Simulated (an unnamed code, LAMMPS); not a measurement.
# Which site? a vacancy of O in amorphous SiO1.7 (154 atoms), part 3 of 3

Aim: make a vacancy of O at several sites of amorphous SiO1.7 (154 atoms), relax each, and compare their energies.

unnamed code; Kohn-Sham DFT, PBE, PAW (set soft_2), plane waves.

The cell: 57 Si and 97 O. The quench rate of 1000 K/ps is orders of magnitude faster than experiment. The starting topology of bonds comes from the classical model. The Brillouin zone is sampled at Γ only, in a cell whose shortest periodic width is 13 Å.

So far. Step 2 (Single point at the start): The r.m.s. force at the start is 1.4 eV/Å. Step 3 (Relaxation): The relaxation was stopped at its limit after 88 steps, 53.6 eV below its start, with a largest force component of 0.29 eV/Å.

## 5. Vacancy of O, site O87

The site has 1 bonded neighbour (Si) at 1.52 Å on average, by cutoffs that count no bonds between two metal atoms or like ions. The change is made in the relaxed cell and the atoms are relaxed again.

input.yaml reads:

```yaml
crystal:
  lattice:
    - [13.3125, 0.0, 0.0]
    - [0.0, 13.3125, 0.0]
    - [0.0, 0.0, 13.3125]
  atoms:
    [... atom lines 1 to 83 left out ...]
    - { symbol: O, position: [0.7105, 0.82798, 0.33793] }
    - { symbol: O, position: [0.7726, 0.45449, 0.93774] }
    - { symbol: O, position: [0.10725, 0.64193, 0.72227] }
    - { symbol: O, position: [0.55319, 0.43759, 0.18332] }
    - { symbol: O, position: [0.50835, 0.8708, 0.29931] }
    - { symbol: O, position: [0.41321, 0.07761, 0.56787] }
    - { symbol: O, position: [0.42115, 0.80106, 0.80254] }
    [... atom lines 91 to 153 left out ...]
kpoints:
  mp_grid: { grid: [1, 1, 1] }
hamiltonian:
  xc: pbe
scf:
  occupations: { method: fermi_dirac, width: 0.05 }
output:
  forces: true
  eigenvalues: true
relax:
  f_tol: 0.05
  max_steps: 90
```

Command:

```bash
$ dft run input.yaml --threads 4 --pin off --max-ram 8192MiB --backend cpu --events-out ev --progress --plain --runs-dir out
```

Numbers of over 12 decimals in the logs are rounded to 6 here.

The log of the run:

```text
[...]
Crystal: 153 atoms, lattice volume = 2359.277 Å³
Basis set: ecut = 420 eV, 46297 PW (Γ), exchange–correlation on 180×180×180 points (8 copies of the dense FFT grid, shifted against one another)
Bands: 555, of which v1, the nominal top of the filled ones, is band 402 counted from 1 (401 counted from 0)
Symmetry: 1 space group operations
[...]
k-points: 1
[...]
SCF iter   1: F=—  HF=-90836.718337 eV  |F-HF|=—  |Δ(HF+E_count)|=         —  Δρ=4.79e-3  dr2=1.57e0  ethr=1.77e-3  ⟨swp⟩=6.0  Hψ=2665  notcnv=0  defer=78
[...]
SCF iter   7: F=-90836.240787 eV  HF=-90836.240780 eV  |F-HF|=6.70e-6  |Δ(HF+E_count)|=   7.98e-5  Δρ=3.37e-5  dr2=3.25e-5  ethr=7.77e-9  ⟨swp⟩=13.0  Hψ=3543  notcnv=0
SCF 1 converged in 7 iterations: F = -90836.240787 eV  dr2 = 3.25e-5
[...]
relax step   1: F+E_penalty+E_count = -90836.24078669 eV  Δ(F+E_penalty+E_count) = +0.000e0 eV  max|allowed force component| = 2.036e0 eV/Å  Δτ_max = 0.0000 Å  (7 SCF iters, dr2 threshold 6.25e-5 eV, accepted)
[...]
relax step   2: F+E_penalty+E_count = -90836.33521574 eV  Δ(F+E_penalty+E_count) = -9.443e-2 eV  max|allowed force component| = 1.335e0 eV/Å  Δτ_max = 0.0821 Å  (5 SCF iters, dr2 threshold 1.00e-4 eV, accepted)
[...]
relax step   3: F+E_penalty+E_count = -90836.42446950 eV  Δ(F+E_penalty+E_count) = -8.925e-2 eV  max|allowed force component| = 4.614e-1 eV/Å  Δτ_max = 0.1934 Å  (6 SCF iters, dr2 threshold 1.00e-4 eV, accepted)
relax step   4: F+E_penalty+E_count = -90836.43851596 eV  Δ(F+E_penalty+E_count) = -1.405e-2 eV  max|allowed force component| = 2.546e-1 eV/Å  Δτ_max = 0.0472 Å  (5 SCF iters, dr2 threshold 2.54e-5 eV, accepted)
relax step   5: F+E_penalty+E_count = -90836.44930332 eV  Δ(F+E_penalty+E_count) = -1.079e-2 eV  max|allowed force component| = 1.351e-1 eV/Å  Δτ_max = 0.0301 Å  (5 SCF iters, dr2 threshold 7.75e-6 eV, accepted)
relax step   6: F+E_penalty+E_count = -90836.45997344 eV  Δ(F+E_penalty+E_count) = -1.067e-2 eV  max|allowed force component| = 8.360e-2 eV/Å  Δτ_max = 0.0414 Å  (6 SCF iters, dr2 threshold 5.13e-6 eV, accepted)
relax step   7: F+E_penalty+E_count = -90836.46921113 eV  Δ(F+E_penalty+E_count) = -9.238e-3 eV  max|allowed force component| = 1.104e-1 eV/Å  Δτ_max = 0.0739 Å  (9 SCF iters, accepted)
relax step   8: F+E_penalty+E_count = -90836.47889933 eV  Δ(F+E_penalty+E_count) = -9.688e-3 eV  max|allowed force component| = 1.675e-1 eV/Å  Δτ_max = 0.0899 Å  (7 SCF iters, dr2 threshold 4.67e-6 eV, accepted)
relax step   9: F+E_penalty+E_count = -90836.49360111 eV  Δ(F+E_penalty+E_count) = -1.470e-2 eV  max|allowed force component| = 4.274e-1 eV/Å  Δτ_max = 0.1933 Å  (6 SCF iters, dr2 threshold 2.81e-5 eV, accepted)
relax step  10: F+E_penalty+E_count = -90836.50728830 eV  Δ(F+E_penalty+E_count) = -1.369e-2 eV  max|allowed force component| = 3.946e-1 eV/Å  Δτ_max = 0.0844 Å  (5 SCF iters, dr2 threshold 1.00e-4 eV, accepted)
relax step  11: F+E_penalty+E_count = -90836.52637524 eV  Δ(F+E_penalty+E_count) = -1.909e-2 eV  max|allowed force component| = 4.789e-1 eV/Å  Δτ_max = 0.1808 Å  (5 SCF iters, dr2 threshold 1.00e-4 eV, accepted)
relax step  12: F+E_penalty+E_count = -90836.53970646 eV  Δ(F+E_penalty+E_count) = -1.333e-2 eV  max|allowed force component| = 1.613e-1 eV/Å  Δτ_max = 0.0692 Å  (5 SCF iters, dr2 threshold 1.00e-4 eV, accepted)
relax step  13: F+E_penalty+E_count = -90836.55018344 eV  Δ(F+E_penalty+E_count) = -1.048e-2 eV  max|allowed force component| = 1.990e-1 eV/Å  Δτ_max = 0.0478 Å  (7 SCF iters, dr2 threshold 2.96e-6 eV, accepted)
relax step  14: F+E_penalty+E_count = -90836.55381458 eV  Δ(F+E_penalty+E_count) = -3.631e-3 eV  max|allowed force component| = 8.165e-2 eV/Å  Δτ_max = 0.0292 Å  (5 SCF iters, dr2 threshold 4.50e-6 eV, accepted)
[...]
relax step  15: F+E_penalty+E_count = -90836.55623498 eV  Δ(F+E_penalty+E_count) = -2.420e-3 eV  max|allowed force component| = 4.410e-2 eV/Å  Δτ_max = 0.0151 Å  (7 SCF iters, accepted)
SCF converged after 7 iterations
Free energy (F): -90836.556235 eV
[...]
Internal energy: -90836.552386 eV  (E = F + TS)
E sigma→0 (E₀):  -90836.554310 eV
Entropy (-TS):   -0.003849 eV (-0.025 meV/atom)
Fermi energy:    5.112957 eV
[...]
--- Forces (eV/Å), atoms counted from 1 ---
  atom   1  Si     0.00692945     0.00916001     0.00495493
  atom   2  Si    -0.00235346     0.00080500     0.00230593
  atom   3  Si    -0.00060378    -0.00174511    -0.01054247
  atom   4  Si    -0.00462450    -0.00602112     0.00843131
  atom   5  Si    -0.01491029     0.00299607    -0.00858825
  atom   6  Si     0.00167120    -0.00383011     0.00328972
  atom   7  Si     0.00171623     0.00045767    -0.00274556
  atom   8  Si     0.00236565     0.00459126    -0.00126314
  atom   9  Si    -0.00515234     0.00438941     0.00462063
  atom  10  Si    -0.00272250    -0.00148373     0.00117656
  atom  11  Si    -0.00773176     0.00066049    -0.00649435
  atom  12  Si    -0.00019852     0.00299903    -0.00823383
  atom  13  Si    -0.02970976    -0.03513396     0.02376047
  atom  14  Si    -0.00819668    -0.00445500     0.00141583
[...]
atom 152  O     -0.00594818     0.00361019     0.00575060
  atom 153  O      0.00230756     0.00263896    -0.00398215
  max |Σ_I F_I| component: 1.58e-4 eV/Å
--- Band table (eV) ---
[...]
--- Relaxed structure (15 steps of the walk, 15 accepted, 0 SCFs on fresh bases) ---
  F+E_penalty+E_count = -90836.55623498 eV   max|allowed force component| = 4.410e-2 eV/Å
  atoms:
    - { symbol: Si, position: [0.173437, 0.121966, 0.988856] }
    - { symbol: Si, position: [0.654507, 0.484968, 0.231340] }
    - { symbol: Si, position: [0.235382, 0.961409, 0.129700] }
    - { symbol: Si, position: [0.789211, 0.373354, 0.528682] }
[...]
- { symbol: O, position: [0.634438, 0.847404, 0.635778] }
```

It took 9 min on 4 threads of Arm Neoverse V2, shared host; peak memory 3.3 GiB.

The relaxation converged after 15 steps, 0.315 eV below its start, with a largest force component of 0.044 eV/Å.

The surroundings of the place of the removed atom, after relaxation: 10 atoms, nearest first, with positions taken from that point. Atoms keep their numbers of the cell before the removal, where the removed atom was number 87.

```
atom      x      y      z  distance (Å)  bonds
Si13  -1.29  -0.41   0.84          1.59      2
 O94  -1.79   0.91   1.72          2.64      2
 O76   2.31  -1.06   1.35          2.87      2
O127   1.41   1.87  -1.70          2.89      2
O109  -2.69  -1.15   0.39          2.95      2
O116   1.34  -2.01  -2.34          3.36      2
O107   3.18  -0.60  -0.93          3.37      2
Si44   1.66   3.09  -0.54          3.55      4
 Si4   3.50  -0.13   0.67          3.57      4
O128   1.70   2.95   1.15          3.60      2
```

The column of bonds counts only the pairs O-Si within 2.16 Å, Si-Si within 2.51 Å; other neighbours, such as metal atoms beside each other in a compound, aren't counted, and periodic images can show an atom twice.

The largest move is 0.64 Å, by Si49.

## 6. Vacancy of O, site O64

The site has 3 bonded neighbours (Si3) at 1.86 Å on average. 

Input and log are left out; they have the form of those shown for this kind of step.

Run time: 13 min. Hardware: 4 threads of Arm Neoverse V2, shared host; peak memory 3.3 GiB.

The relaxation converged after 17 steps, 0.973 eV below its start, with a largest force component of 0.047 eV/Å.

## 7. Vacancy of O, site O96

The site has 2 bonded neighbours (Si2) at 1.69 Å on average. 

Input and log are left out; they have the form of those shown for this kind of step.

The job ended after 7.8 min (4 threads of Arm Neoverse V2, shared host; peak memory 3.3 GiB).

The relaxation converged after 13 steps, 0.441 eV below its start, with a largest force component of 0.036 eV/Å.

## 8. Vacancy of O, site O112

The site has 2 bonded neighbours (Si2) at 1.66 Å on average. 

Input and log are left out; they have the form of those shown for this kind of step.

Run time: 9.1 min. Hardware: 4 threads of Arm Neoverse V2, shared host; peak memory 3.3 GiB.

The relaxation converged after 13 steps, 0.569 eV below its start, with a largest force component of 0.046 eV/Å.

## 9. Vacancy of O, site O154

The site has 2 bonded neighbours (Si2) at 1.66 Å on average. 

Input and log are left out; they have the form of those shown for this kind of step.

Run time: 7.5 min. Hardware: 4 threads of Arm Neoverse V2, shared host; peak memory 3.3 GiB; 29 min of CPU time.

The relaxation converged after 12 steps, 0.728 eV below its start, with a largest force component of 0.035 eV/Å.

## 10. The sites compared

All these cells hold the same atoms, so their energies can be compared with no chemical potential.

```
site  neighbours  mean distance (Å)  atoms within 6 Å  energy over the best site (eV)  before relaxation (eV)  gain on relaxing (eV)
 O87          Si               1.52                50                            0.00                    0.00                   0.32
 O64         Si3               1.86                64                            1.94                    2.59                   0.97
O154         Si2               1.66                59                            2.04                    2.45                   0.73
O112         Si2               1.66                64                            2.30                    2.55                   0.57
 O96         Si2               1.69                59                            2.49                    2.61                   0.44
```

Neighbours are those of the relaxed host within 2.16 Å (O-Si); other pairs aren't counted.

## 11. Outcome

The cheapest site is O87 (1 neighbour, Si); the dearest, O96 (2 neighbours, Si2), costs 2.5 eV more. By coordination the energies over the best site are 0.00 eV with 1 neighbour, 2.04 to 2.49 eV with 2 neighbours and 1.94 eV with 3 neighbours. Relaxation gains 0.32 to 0.97 eV and leaves the best site the same.

Caveats: Defects are neutral and interact with their images. The defect cells ran without spin polarisation, so cut bonds can't carry moments. The host's own relaxation stopped at its limit, so the gains on relaxing hold what was left of it. Only 5 of the 97 O sites were tried; unless symmetry makes the others alike to these, a cheaper one may exist. The stress is far from hydrostatic: its diagonal is -3.5, -0.1, -4.9 GPa, compression counted positive. The pressure of -2.8 GPa means that a free cell would contract at this level.

The DFT runs together took 87 min of wall time.

[Logs are printed without paths, hosts, clocks, repeated set-up lines and the standing remarks that a program may print on its own settings, such as how far it seeks lower states.]

[Hosts, paths, dates, database ids (printed as entryN), source tags and the programs' standing remarks are cut or masked in the printed files.]
